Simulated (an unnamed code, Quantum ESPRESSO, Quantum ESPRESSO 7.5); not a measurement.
# Conductance against width: vacuum gaps between two Ag(100) faces

Aim: how the conductance falls as the barrier grows, for vacuum gaps between two Ag(100) faces.

Main program and level: Quantum ESPRESSO 7.5; plane-wave DFT, PBE, PseudoDojo norm-conserving pseudopotentials (cross-check by the unnamed code with PAW datasets).

### Step 1. Starting point

The cell holds 16 atoms: 16 Ag. Cell: a = 2.934 Å, b = 2.934 Å, c = 35.625 Å, α = 90.0°, β = 90.0°, γ = 90.0°. It derives from Ag. Regions: left lead, 8 atoms (8 Ag); right lead, 8 atoms (8 Ag). The structure is stacked along c, and the current runs across the ab planes.

### Step 2. Self-consistent run, 4.5 Å

One periodic cell holds a stretch of lead, the junction and more lead; the atoms stay as built.

j0.scf.in reads:

```
&control
  prefix = 'j0.scf'
  outdir = './out'
  pseudo_dir = './pseudo'
  calculation = 'scf'
  tprnfor = .true.
/
&system
  ibrav = 0
  nat = 16
  ntyp = 1
  ecutwfc = 74
  ecutrho = 296
  occupations = 'smearing'
  smearing = 'mv'
  degauss = 0.01
/
&electrons
  conv_thr = 1e-07
  mixing_beta = 0.25
  electron_maxstep = 120
  mixing_mode = 'local-TF'
/
ATOMIC_SPECIES
  Ag  107.8682  Ag.dojo-sr-pbe-0.4.1-standard.upf
CELL_PARAMETERS angstrom
  2.93449314192417 0.00000000000000 0.00000000000000
  0.00000000000000 2.93449314192417 0.00000000000000
  0.00000000000000 0.00000000000000 35.62500000000000
ATOMIC_POSITIONS crystal
  Ag  0.000000000000 0.000000000000 0.000000000000
  Ag  0.500000000000 0.500000000000 0.058245614035
  Ag  0.000000000000 0.000000000000 0.116491228070
  Ag  0.500000000000 0.500000000000 0.174736842105
  Ag  0.000000000000 0.000000000000 0.232982456140
  Ag  0.500000000000 0.500000000000 0.291228070175
  Ag  0.000000000000 0.000000000000 0.349473684211
  Ag  0.500000000000 0.500000000000 0.407719298246
  Ag  0.000000000000 0.000000000000 0.534035087719
  Ag  0.500000000000 0.500000000000 0.592280701754
  Ag  0.000000000000 0.000000000000 0.650526315789
  Ag  0.500000000000 0.500000000000 0.708771929825
  Ag  0.000000000000 0.000000000000 0.767017543860
  Ag  0.500000000000 0.500000000000 0.825263157895
  Ag  0.000000000000 0.000000000000 0.883508771930
  Ag  0.500000000000 0.500000000000 0.941754385965
K_POINTS automatic
  8 8 1 0 0 0
```

Started as:

```console
OMP_NUM_THREADS=1 mpirun -n 8 pw.x -nk 4 -in j0.scf.in > j0.scf.out
```

Output:

```text
Program PWSCF v.7.5 starts
[citation notice left out]

     Parallel version (MPI & OpenMP), running on       8 processor cores
     Number of MPI processes:                 8
     Threads/MPI process:                     1

     MPI processes distributed on     1 nodes
[...]
Current dimensions of program PWSCF are:
     Max number of different atomic species (ntypx) = 10
     Max number of k-points (npk) =  40000
     Max angular momentum in pseudopotentials (lmaxx) =  4
     Message from routine setup:
     using ibrav=0 with symmetry is DISCOURAGED, use correct ibrav instead

     K-points division:     npool     =       4
     R & G space division:  proc/nbgrp/npool/nimage =       2
     Subspace diagonalization in iterative solution of the eigenvalue problem:
     a serial algorithm will be used

     Parallelization info
     --------------------
     sticks:   dense  smooth     PW     G-vecs:    dense   smooth      PW
     Min         362     362    110                89004    89004   14594
     Max         363     363    111                89025    89025   14603
     Sum         725     725    221               178029   178029   29197

     Using Slab Decomposition

     bravais-lattice index     =            0
     lattice parameter (alat)  =       5.5454  a.u.
     unit-cell volume          =    2070.2256 (a.u.)^3
     number of atoms/cell      =           16
     number of atomic types    =            1
     number of electrons       =       304.00
     number of Kohn-Sham states=          182
     kinetic-energy cutoff     =      74.0000  Ry
     charge density cutoff     =     296.0000  Ry
     scf convergence threshold =      1.0E-07
     mixing beta               =       0.2500
     number of iterations used =            8  local-TF  mixing
     Exchange-correlation= PBE
                           (   1   4   3   4   0   0   0)

     celldm(1)=   5.545388  celldm(2)=   0.000000  celldm(3)=   0.000000
     celldm(4)=   0.000000  celldm(5)=   0.000000  celldm(6)=   0.000000

     crystal axes: (cart. coord. in units of alat)
               a(1) = (   1.000000   0.000000   0.000000 )
               a(2) = (   0.000000   1.000000   0.000000 )
               a(3) = (   0.000000   0.000000  12.140086 )

     reciprocal axes: (cart. coord. in units 2 pi/alat)
               b(1) = (  1.000000  0.000000  0.000000 )
               b(2) = (  0.000000  1.000000  0.000000 )
               b(3) = (  0.000000  0.000000  0.082372 )

     PseudoPot. # 1 for Ag read from file:
     ./pseudo/Ag.dojo-sr-pbe-0.4.1-standard.upf
     Pseudo is Norm-conserving + core correction, Zval = 19.0
     Generated using ONCVPSP code by D. R. Hamann
     Using radial grid of 1538 points,  6 beta functions with:
                l(1) =   0
                l(2) =   0
                l(3) =   1
                l(4) =   1
                l(5) =   2
                l(6) =   2

     atomic species   valence    mass     pseudopotential
     Ag               19.00   107.86820     Ag( 1.00)

      8 Sym. Ops. (no inversion) found

   Cartesian axes

     site n.     atom                  positions (alat units)
         1        Ag     tau(   1) = (   0.0000000   0.0000000   0.0000000  )
         2        Ag     tau(   2) = (   0.5000000   0.5000000   0.7071068  )
         3        Ag     tau(   3) = (   0.0000000   0.0000000   1.4142136  )
         4        Ag     tau(   4) = (   0.5000000   0.5000000   2.1213203  )
         5        Ag     tau(   5) = (   0.0000000   0.0000000   2.8284271  )
         6        Ag     tau(   6) = (   0.5000000   0.5000000   3.5355339  )
         7        Ag     tau(   7) = (   0.0000000   0.0000000   4.2426407  )
         8        Ag     tau(   8) = (   0.5000000   0.5000000   4.9497475  )
         9        Ag     tau(   9) = (   0.0000000   0.0000000   6.4832321  )
        10        Ag     tau(  10) = (   0.5000000   0.5000000   7.1903388  )
        11        Ag     tau(  11) = (   0.0000000   0.0000000   7.8974456  )
        12        Ag     tau(  12) = (   0.5000000   0.5000000   8.6045524  )
        13        Ag     tau(  13) = (   0.0000000   0.0000000   9.3116592  )
        14        Ag     tau(  14) = (   0.5000000   0.5000000  10.0187660  )
        15        Ag     tau(  15) = (   0.0000000   0.0000000  10.7258727  )
        16        Ag     tau(  16) = (   0.5000000   0.5000000  11.4329795  )

     number of k points=    15  Marzari-Vanderbilt smearing, width (Ry)=  0.0100
                       cart. coord. in units 2pi/alat
        k(    1) = (   0.0000000   0.0000000   0.0000000), wk =   0.0312500
        k(    2) = (   0.0000000   0.1250000   0.0000000), wk =   0.1250000
        k(    3) = (   0.0000000   0.2500000   0.0000000), wk =   0.1250000
        k(    4) = (   0.0000000   0.3750000   0.0000000), wk =   0.1250000
        k(    5) = (   0.0000000  -0.5000000   0.0000000), wk =   0.0625000
        k(    6) = (   0.1250000   0.1250000   0.0000000), wk =   0.1250000
        k(    7) = (   0.1250000   0.2500000   0.0000000), wk =   0.2500000
        k(    8) = (   0.1250000   0.3750000   0.0000000), wk =   0.2500000
        k(    9) = (   0.1250000  -0.5000000   0.0000000), wk =   0.1250000
        k(   10) = (   0.2500000   0.2500000   0.0000000), wk =   0.1250000
[...]
k(   15) = (  -0.5000000  -0.5000000   0.0000000), wk =   0.0312500

     Dense  grid:   178029 G-vectors     FFT dimensions: (  32,  32, 375)

     Estimated max dynamical RAM per process >     385.48 MB

     Estimated total dynamical RAM >       2.88 GB

     Initial potential from superposition of free atoms

     starting charge     303.9926, renormalised to     304.0000
     Starting wfcs are  160 randomized atomic wfcs +   22 random wfcs

     total cpu time spent up to now is        5.0 secs

     per-process dynamical memory:   247.3 Mb

     Self-consistent Calculation

     iteration #  1     ecut=    74.00 Ry     beta= 0.25
     Davidson diagonalization with overlap
     ethr =  1.00E-02,  avg # of iterations =  4.0

     Threshold (ethr) on eigenvalues was too large:
     Diagonalizing with lowered threshold

     Davidson diagonalization with overlap
     ethr =  2.96E-04,  avg # of iterations =  2.7

     total cpu time spent up to now is       37.7 secs

     total energy              =   -4960.63683065 Ry
     estimated scf accuracy    <       0.92452199 Ry

     iteration #  2     ecut=    74.00 Ry     beta= 0.25
[...]
total energy              =   -4960.43061039 Ry
[...]
13.0422  13.8562  14.3796  15.4261  15.8931  17.2029  17.4725  18.8821
    18.9794  20.1308  20.2753  20.5012  20.8128  21.1645  21.6517  22.0587
    22.3251  22.4371  22.7125  23.1490  23.9373  24.2651  24.3266  24.5210
    25.3219  25.6585  26.6617  26.8597  26.8748  27.1087

          k = 0.0000 0.3750 0.0000 ( 22283 PWs)   bands (ev):

   -76.9204 -76.9204 -76.8804 -76.8804 -76.8740 -76.8739 -76.8657 -76.8653
   -76.8610 -76.8579 -76.8465 -76.8465 -76.8422 -76.8422 -76.6510 -76.6509
   -40.4340 -40.4340 -40.4126 -40.4108 -40.4072 -40.4062 -40.4055 -40.4042
   -40.3913 -40.3899 -40.3802 -40.3748 -40.3687 -40.3640 -40.3607 -40.3607
   -40.3569 -40.3521 -40.3457 -40.3383 -40.3288 -40.3226 -40.3226 -40.3212
   -40.3139 -40.3137 -40.3096 -40.3095 -40.3055 -40.3017 -40.3014 -40.2987
   -40.2969 -40.2969 -40.2954 -40.2897 -40.2897 -40.2896 -40.2846 -40.2846
   -40.2743 -40.2743 -40.1666 -40.1666 -40.1117 -40.1117 -40.1041 -40.1041
     8.9887   8.9895   9.0360   9.0372   9.1133   9.1189   9.2064   9.2108
     9.3297   9.3311   9.4589   9.4727   9.5511   9.5940   9.7300   9.7508
    10.0819  10.0917  10.1167  10.1461  10.1492  10.2148  10.2289  10.2911
    10.3063  10.3559  10.4008  10.4231  10.4381  10.4450  10.4476  10.4619
    10.4636  10.4848  10.4865  10.4917  10.5513  10.5515  10.5681  10.5954
    10.6264  10.6274  10.6612  10.6808  10.7297  10.7329  10.7999  10.8557
    10.8637  10.8640  10.9922  10.9961  10.9993  11.0836  11.1186  11.1336
    11.2162  11.2754  11.2757  11.3141  11.4370  11.4528  11.5427  11.5626
    11.6447  11.6824  11.7390  11.7425  11.7973  11.8186  11.8368  11.8383
    11.8955  11.9014  11.9837  11.9862  12.0429  12.0459  12.0784  12.0804
    12.4187  12.4205  12.4879  12.5141  12.5432  12.6284  12.9972  13.6215
    14.1534  14.9751  15.5101  16.4221  16.7724  17.0620  17.1017  17.1727
    18.0995  18.3550  18.8258  18.9291  19.2656  19.3476  19.7774  20.0503
    20.7997  20.8260  21.0455  21.4106  22.2535  22.6270  23.3191  23.4384
    23.8672  24.1723  25.5067  25.5546  25.6242  25.8887

          k = 0.0000-0.5000 0.0000 ( 22292 PWs)   bands (ev):

   -76.9197 -76.9197 -76.8790 -76.8790 -76.8737 -76.8737 -76.8644 -76.8644
   -76.8594 -76.8594 -76.8451 -76.8451 -76.8424 -76.8424 -76.6503 -76.6503
   -40.4445 -40.4445 -40.4198 -40.4198 -40.4147 -40.4147 -40.4073 -40.4073
   -40.3986 -40.3986 -40.3859 -40.3859 -40.3781 -40.3781 -40.3595 -40.3595
   -40.3527 -40.3527 -40.3357 -40.3357 -40.3290 -40.3290 -40.3184 -40.3184
   -40.3183 -40.3183 -40.3097 -40.3097 -40.3032 -40.3032 -40.2995 -40.2995
   -40.2969 -40.2969 -40.2964 -40.2964 -40.2955 -40.2955 -40.2810 -40.2810
   -40.2775 -40.2775 -40.1764 -40.1764 -40.1111 -40.1111 -40.1034 -40.1034
     8.9202   8.9202   8.9755   8.9755   9.0671   9.0671   9.1808   9.1808
     9.3311   9.3311   9.5185   9.5185   9.7127   9.7127   9.9051   9.9051
    10.1444  10.1444  10.2082  10.2082  10.2548  10.2548  10.2722  10.2722
    10.3017  10.3017  10.3333  10.3333  10.3564  10.3564  10.3768  10.3768
    10.3900  10.3900  10.4172  10.4172  10.4834  10.4834  10.5551  10.5551
    10.5608  10.5608  10.6667  10.6667  10.7612  10.7612  10.7927  10.7927
    10.9152  10.9152  11.0018  11.0018  11.0532  11.0532  11.2834  11.2834
    11.4033  11.4033  11.5181  11.5181  11.5261  11.5261  11.6468  11.6468
    11.7625  11.7625  11.7789  11.7789  11.8655  11.8655  11.9425  11.9425
    11.9615  11.9615  12.0253  12.0253  12.0496  12.0496  12.0626  12.0626
    14.4376  14.4376  14.4583  14.4583  14.4969  14.4969  14.5339  14.5339
    14.5867  14.5867  14.6497  14.6497  14.6985  14.6985  15.1758  15.1758
    17.7131  17.7131  18.5281  18.5281  18.8803  18.8803  19.5859  19.5859
    20.0956  20.0956  21.1624  21.1624  21.6518  21.6518  23.0577  23.0577
    23.3759  23.3759  25.1453  25.1453  25.2553  25.2553

          k = 0.1250 0.1250 0.0000 ( 22323 PWs)   bands (ev):

   -76.9232 -76.9232 -76.8852 -76.8852 -76.8758 -76.8758 -76.8703 -76.8681
   -76.8628 -76.8572 -76.8507 -76.8507 -76.8426 -76.8426 -76.6535 -76.6535
   -40.4083 -40.4083 -40.3993 -40.3979 -40.3863 -40.3813 -40.3798 -40.3776
   -40.3776 -40.3765 -40.3650 -40.3537 -40.3498 -40.3492 -40.3443 -40.3372
   -40.3343 -40.3339 -40.3317 -40.3271 -40.3224 -40.3216 -40.3202 -40.3158
   -40.3132 -40.3123 -40.3052 -40.3037 -40.3031 -40.3013 -40.2990 -40.2985
   -40.2949 -40.2881 -40.2874 -40.2841 -40.2795 -40.2795 -40.2770 -40.2770
   -40.2767 -40.2767 -40.1178 -40.1178 -40.1176 -40.1176 -40.1140 -40.1140
     8.1994   8.2986   8.4580   8.6627   8.9049   9.1771   9.1948   9.2343
     9.2969   9.3169   9.3249   9.3722   9.3926   9.4222   9.4512   9.4962
     9.5134   9.5910   9.6382   9.6422   9.6888   9.7937   9.8563   9.8581
     9.8965   9.9880  10.0675  10.1231  10.1573  10.1622  10.1655  10.4839
    10.4876  10.4903  10.4999  10.5728  10.5761  10.6018  10.6039  10.6117
    10.6127  10.6293  10.6358  10.6407  10.6527  10.7063  10.7274  10.8426
    10.8588  10.9854  10.9903  11.0859  11.0884  11.1206  11.1294  11.1415
    11.1485  11.1532  11.1768  11.1898  11.2492  11.3061  11.3217  11.3643
    11.3781  11.4386  11.4550  11.4865  11.5012  11.5029  11.5986  11.6247
    11.6726  11.6965  11.7179  11.7634  11.7745  11.7873  11.7975  11.8040
    11.8318  11.9089  11.9713  12.0661  12.1025  12.1927  12.2489  12.4258
    12.7252  13.3659  13.8038  14.7473  15.1720  16.4080  16.6162  17.8124
    18.1034  21.8638  22.0040  23.6280  23.6789  23.8060  23.9672  24.0896
    24.2117  24.2818  24.5626  24.6103  24.6404  24.8381  24.9443  25.3149
    25.4786  25.7495  25.9310  26.2657  26.3713  26.5270

[...]
the Fermi energy is    14.9376 ev

!    total energy              =   -4960.52160059 Ry
     estimated scf accuracy    <       0.00000002 Ry
     smearing contrib. (-TS)   =       0.00101737 Ry
     internal energy E=F+TS    =   -4960.52261796 Ry

     The total energy is F=E-TS. E is the sum of the following terms:
     one-electron contribution =   -4059.76129234 Ry
     hartree contribution      =    2177.49335437 Ry
     xc contribution           =    -740.89450680 Ry
     ewald contribution        =   -2337.36017320 Ry

     convergence has been achieved in  11 iterations

     Forces acting on atoms (cartesian axes, Ry/au):

     atom    1 type  1   force =     0.00000000    0.00000000   -0.00116507
     atom    2 type  1   force =     0.00000000    0.00000000    0.00061743
     atom    3 type  1   force =     0.00000000    0.00000000   -0.00099355
     atom    4 type  1   force =     0.00000000    0.00000000    0.00125616
     atom    5 type  1   force =     0.00000000    0.00000000   -0.00010662
     atom    6 type  1   force =     0.00000000    0.00000000   -0.00071437
     atom    7 type  1   force =     0.00000000    0.00000000    0.00266395
     atom    8 type  1   force =     0.00000000    0.00000000    0.00126121
     atom    9 type  1   force =     0.00000000    0.00000000   -0.00125914
     atom   10 type  1   force =     0.00000000    0.00000000   -0.00265830
     atom   11 type  1   force =     0.00000000    0.00000000    0.00071814
     atom   12 type  1   force =     0.00000000    0.00000000    0.00010401
     atom   13 type  1   force =     0.00000000    0.00000000   -0.00126357
     atom   14 type  1   force =     0.00000000    0.00000000    0.00098727
     atom   15 type  1   force =     0.00000000    0.00000000   -0.00061777
     atom   16 type  1   force =     0.00000000    0.00000000    0.00117023

     Total force =     0.005197     Total SCF correction =     0.001450
     SCF correction compared to forces is large: reduce conv_thr to get better values

[...]
=------------------------------------------------------------------------------=
   JOB DONE.
=------------------------------------------------------------------------------=
```

Run time: 3.3 min. Hardware: 8 MPI ranks of Arm Neoverse V2, shared host; peak memory 3.4 GiB.

This step gave:

* free energy: -67491.3346 eV
* Fermi energy: 14.94 eV

The run needed 11 iterations to bring the estimated error under 1e-07 Ry; the largest force on any atom, held or free, is 0.07 eV/Å.

[end of part 1 of 4]

[Logs are printed without paths, hosts, clocks, repeated set-up lines and the standing remarks that a program may print on its own settings, such as how far it seeks lower states.]

[Hosts, paths, dates, database ids (printed as entryN), source tags and the programs' standing remarks are cut or masked in the printed files.]

[Maps of the electrostatic potential energy from the unnamed code leave out the sawtooth potential of an applied field or a dipole correction, so their vacuum need not be flat; planar profiles and work functions include it.]
